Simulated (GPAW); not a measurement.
Some values are withheld and marked by numbers in brackets.

```cif
data_cd
_symmetry_space_group_name_H-M 'P 1'
_symmetry_Int_Tables_number 1
_cell_length_a 2.9800
_cell_length_b 2.9800
_cell_length_c 34.8608
_cell_angle_alpha 90.000
_cell_angle_beta 90.000
_cell_angle_gamma 60.000
_cell_volume 268.10
loop_
_atom_site_label
_atom_site_type_symbol
_atom_site_fract_x
_atom_site_fract_y
_atom_site_fract_z
_atom_site_occupancy
Cd1 Cd 0.00000 0.00000 0.25817 1
Cd2 Cd 0.66667 0.66667 0.33878 1
Cd3 Cd 0.00000 0.00000 0.41939 1
Cd4 Cd 0.66667 0.66667 0.50349 1
Cd5 Cd 0.00000 0.00000 0.58770 1
Cd6 Cd 0.66667 0.66667 0.67158 1
Cd7 Cd 0.00000 0.00000 0.75498 1
_calc_subject 'Screening of a field by a 7-layer slab of Cd(0001)'
_calc_method 'GPAW, PAW setups; slab in vacuum (and 2 further levels or steps)'
_calc_program 'GPAW 26.7.0'
_calc_settings_of_one_run 'mode pw, cutoff 400 eV, PBE, k mesh (12, 12), fermi-dirac smearing, smearing width 0.1 eV, nbands 160, dipole on, probe 6.8 Å'
_calc_cost '9 runs, 84 min in all on 1 thread of Intel Xeon 6975P-C (Granite Rapids), shared host (the runs of this entry)'
_calc_notes 'The in-plane lattice was kept as typed, which isn’t the functional’s own and leaves some strain; spin-orbit coupling and temperature are left out.'
_calc_work_function_upper_and_lower_face '3.757 and 3.771 eV'
_calc_dipole_along_the_normal '-5.3e-4 e Å, near the numerical noise'
_calc_induced_dipole_per_field '[1]'
_calc_out_of_plane_polarisability_per_area_alpha_eps_0_a '20.7 Å'
```

**Question.** What are the withheld values?

[1] induced dipole per field (Cd(0001)): 0.878 e Å per V/Å. The field induces 0.878 e Å per V/Å, a polarisable thickness α/(ε0 A) of 20.7 Å beside 17.3 Å between the outermost nuclei. A perfect conductor would give the distance between its two image planes; a dielectric of thickness t gives t(1 - 1/ε).

[Logs are printed without paths, hosts, clocks, repeated set-up lines and the standing remarks that a program may print on its own settings, such as how far it seeks lower states.]

[Hosts, paths, dates, database ids (printed as entryN), source tags and the programs' standing remarks are cut or masked in the printed files.]
